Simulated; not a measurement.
# From PBE to G0W0: HfSeS (1T monolayer (Janus)), part 2 of 2

Aim: the quasiparticle gap of HfSeS (1T monolayer (Janus)), starting from PBE.

PBE, then G0W0 on it, plane waves, PAW. Known limits of the many-body steps: not at the basis limit; coarse mesh for a sheet; no spin-orbit coupling.

So far. Step 2 (The PBE band structure): The gap is indirect, with the least direct gap 0.77 eV higher. Step 3 (One-shot GW): The gap on the mesh goes from 0.85 eV to 1.89 eV, a correction of +1.04 eV. Between the two edge states, bare exchange in place of the xc potential would open the gap by 6.27 eV, and correlation takes back 5.23 eV.

### 3. One-shot GW (continued)

Level of this step: G0W0 on PBE, plane waves, PAW; PAW set soft_1.

Limits: finite bands, cutoff and mesh; coarse mesh for a sheet; no spin-orbit coupling. v1 is the top filled band, c1 the lowest empty one. Levels before and after the correction, in eV, zero at the valence-band top of each column:

|  | conduction bottom | valence top |
| --- | --- | --- |
| Kohn-Sham | 0.85 | 0.00 |
| G0W0 | 1.89 | 0.00 |

|  | level | occupation | energy (eV) |
| --- | --- | --- | --- |
| Kohn-Sham | Γ v2-v1 | 2 | 0.000 |
| Kohn-Sham | Γ c1-c2 | 0 | 1.620 |
| Kohn-Sham | (0 -0.5 0) v2 | 2 | -1.551 |
| Kohn-Sham | (0 -0.5 0) v1 | 2 | -1.119 |
| Kohn-Sham | (0 -0.5 0) c1 | 0 | 0.854 |
| Kohn-Sham | (0 -0.5 0) c2 | 0 | 3.473 |
| G0W0 | Γ v2-v1 | 2 | 0.000 |
| G0W0 | Γ c1-c2 | 0 | 2.755 |
| G0W0 | (0 -0.5 0) v2 | 2 | -1.663 |
| G0W0 | (0 -0.5 0) v1 | 2 | -1.205 |
| G0W0 | (0 -0.5 0) c1 | 0 | 1.892 |
| G0W0 | (0 -0.5 0) c2 | 0 | 4.675 |

How the two edges are built up, in eV (the quasiparticle level is the starting level plus Σx plus Σc less Vxc):

| run | edge | start | Σx | Σc | Vxc | Z | QP |
| --- | --- | --- | --- | --- | --- | --- | --- |
| G0W0 | valence top | -5.81 | -18.03 | 1.41 | -16.06 | 0.72 | -6.38 |
| G0W0 | conduction bottom | -4.96 | -10.18 | -3.82 | -14.47 | 0.72 | -4.49 |

### 4. Spin-orbit coupling

The many-body steps leave out spin-orbit coupling, so its effect is taken from a two-component run, with twice the bands.

This step: DFT, PBE with spin-orbit coupling, plane waves, PAW; PAW set soft_1.

File input.yaml:

```yaml
crystal:
  lattice:
    - [3.7179336026, 0.0, 0.0]
    - [-1.8589668013, 3.2198249494, 0.0]
    - [0.0, 0.0, 29.2]
  atoms:
    - { symbol: Hf, position: [0.0, 0.0, 0.5040334804] }
    - { symbol: S, position: [0.3333333333, 0.6666666667, 0.5515380749] }
    - { symbol: Se, position: [0.6666666667, 0.3333333333, 0.4484619251] }
  periodic: [true, true, false]
kpoints:
  mp_grid: { grid: [9, 9, 1] }
  band_path:
    path:
      - [0, 0, 0]
      - [0.5, 0, 0]
      - [0.3333333333333, 0.3333333333333, 0]
      - [0, 0, 0]
    npoints: 10
hamiltonian:
  xc: pbe
  pseudopotentials: { kind: paw_fr, paw: { folder: soft_1 } }
scf:
  occupations: { method: fermi_dirac, width: 0.02 }
  n_extra_bands: 10
magnetization:
  noncollinear: true
  spin_orbit: true
output:
  eigenvalues: true
```

Run with:

```
$ dft run input.yaml --threads 4 --pin off --max-ram 17510MiB --backend cpu --events-out ev --progress --plain --runs-dir out
```

Numbers of over 12 decimals in the logs are rounded to 6 here.

The program printed:

```text
[...]
non-collinear run that drives no moment, with spin-orbit: no starting moment large enough to seed its density (crystal.atoms[].spin), no starting occupations that ask for one, no magnetisation constraint and no magnetic field, so the semilocal B_xc is pinned to zero
Crystal: 3 atoms, lattice volume = 349.556 Å³
Basis set: ecut = 420 eV, 6865 PW (Γ)
Bands: 58, of which v1, the nominal top of the filled ones, is band 48 counted from 1 (47 counted from 0)
Symmetry: 6 space group operations + 6 with time reversal
[...]
k-points: 12 of 81 (time reversal used)
Projection manifold: j_resolved (fully-relativistic pseudo-atomic orbitals)
[...]
SCF iter   1: F=—  HF=-22117.279796 eV  |F-HF|=—  |Δ(HF+E_count)|=         —  Δρ=2.15e-2  dr2=2.67e0  dr2_m=0.00e0 (ungated)  ethr=3.10e-3  |M|=0.00e0 ∫|m|=0.00e0 μB  |m|>n=0.0e0 m-floor=0.0e0 τ_xc=0.0e0  β_m=0.30  ⟨swp⟩=13.7  Hψ=4559  notcnv=0
[...]
spin=Noncollinear: Resta preconditioning applied to the charge; magnetization (m_x, m_y, m_z) channels mix plain (no charge-response kernel on spin).
SCF iter   2: F=—  HF=-22116.661415 eV  |F-HF|=—  |Δ(HF+E_count)|=   6.18e-1  Δρ=1.15e-2  dr2=5.86e-1  dr2_m=0.00e0 (ungated)  ethr=3.10e-3  |M|=0.00e0 ∫|m|=0.00e0 μB  |m|>n=0.0e0 m-floor=0.0e0 τ_xc=0.0e0  β_m=0.40  ⟨swp⟩=4.0  Hψ=1161  notcnv=0  defer=46
[...]
SCF iter  10: F=-22116.537932 eV  HF=-22116.537932 eV  |F-HF|=2.20e-8  |Δ(HF+E_count)|=   2.46e-7  Δρ=2.29e-6  dr2=3.91e-8  dr2_m=0.00e0 (ungated)  ethr=2.08e-10  |M|=0.00e0 ∫|m|=0.00e0 μB  |m|>n=0.0e0 m-floor=0.0e0 τ_xc=0.0e0  ⟨swp⟩=19.8  Hψ=4275  notcnv=0
SCF 1 converged in 10 iterations: F = -22116.537932 eV  dr2 = 3.91e-8
[...]
SCF converged after 10 iterations
Magnetization: |M| = 0.0000 μB,  M = (+0.0000, +0.0000, +0.0000) μB
Absolute magnetization: 0.0000 μB (∫|m|)
  site 0: m = (+0.0000, +0.0000, +0.0000) μB, |m| = 0.0000 μB  (R = 1.05 Å)
  site 1: m = (+0.0000, +0.0000, +0.0000) μB, |m| = 0.0000 μB  (R = 1.05 Å)
  site 2: m = (+0.0000, +0.0000, +0.0000) μB, |m| = 0.0000 μB  (R = 1.11 Å)
Free energy (F): -22116.537932 eV
[...]
Internal energy: -22116.537932 eV  (E = F + TS)
E sigma→0 (E₀):  -22116.537932 eV
Fermi energy:    -5.323625 eV
[...]
--- Band table (eV; the first three rows and the last of 12) ---
  k-point 0: bands = [... 44 lower, -5.9400, -5.9400, -5.6818, -5.6818, -4.2141, -4.2141, -4.1697, -4.1697, ... 6 higher]
  k-point 1: bands = [... 44 lower, -6.7280, -6.4902, -6.1481, -6.1122, -4.2009, -4.1791, -3.7748, -3.7741, ... 6 higher]
  k-point 2: bands = [... 44 lower, -6.7728, -6.6981, -6.4881, -6.4845, -4.4984, -4.4700, -3.1425, -3.1374, ... 6 higher]
  k-point 11: bands = [... 44 lower, -7.9617, -7.8464, -7.8298, -7.7924, -3.5028, -3.5008, -3.0104, -2.7431, ... 6 higher]
  ° read free of the cell's end (the report's vacuum.weakly_bound_levels)
```

Elapsed: 42 s, on 4 threads of Arm Neoverse V2, shared host; peak memory 1.8 GiB; 2.7 min of CPU time.

Numbers from this step:

```
filled bands                    : 48
gap                             : 0.7352 eV
valence top at                  : Γ
conduction bottom at            : M
least direct gap                : 1.468 eV
cell height                     : 29.2 Å
thickness between outer atoms   : 3.010 Å
ionisation potential (top face) : 5.674 eV
electron affinity (top face)    : 4.939 eV
```

The gap stands −0.12 eV against PBE.

With spin-orbit coupling the PBE gap goes from 0.853 eV to 0.735 eV, a change of −0.118 eV, read at the same corners and edge points and on the mesh. Added to the G0W0 gap, 1.892 eV, it gives 1.774 eV.

### 5. Summary of results

```
PBE gap                    : 0.85 eV, indirect
G0W0 gap on the mesh       : 1.89 eV, from k = Γ to k = (0.000, -0.500, 0.000)
with the spin-orbit change : 1.77 eV
GW settings                : 6×6×1 mesh, 677 empty bands, screening to 90 eV, PAW set soft_1 files
known limits               : not at the basis limit; coarse mesh for a sheet
```

**Reading.** The correction moves the gap on the mesh from 0.85 eV to 1.89 eV (+1.04 eV): the valence edge shifts by −0.56 eV and the conduction edge by +0.47 eV on the run's own scale; in a sheet such absolute shifts are far from their band limit. Z is 0.72 and 0.72 at the edges, as usual for well-defined quasiparticles. The GW step took 12 min, about 146 times the 5 s of the PBE step. The run is at finite bands, cutoff and mesh; with a second rung (338 bands and 54 eV gave 1.79 eV, 701 bands and 90 eV 1.89 eV), a line in one over the bands estimates the limit at 1.98 eV on this mesh. The mesh in the plane is coarse for a sheet; gap and any exciton binding can still move on denser ones.

[Paths, hosts, dates, memory and timing lines, banners, echoed tables and standing remarks are left out of the program output.]

[Logs are printed without paths, hosts, clocks, repeated set-up lines and the standing remarks that a program may print on its own settings, such as how far it seeks lower states.]

[Runs of the session that timed out or met a known fault of the program may be left out.]

[Cells called generated may have been cut or substituted from an entry of the Crystallography Open Database or the Materials Project.]

[Hosts, paths, dates, database ids (printed as entryN), source tags and the programs' standing remarks are cut or masked in the printed files.]
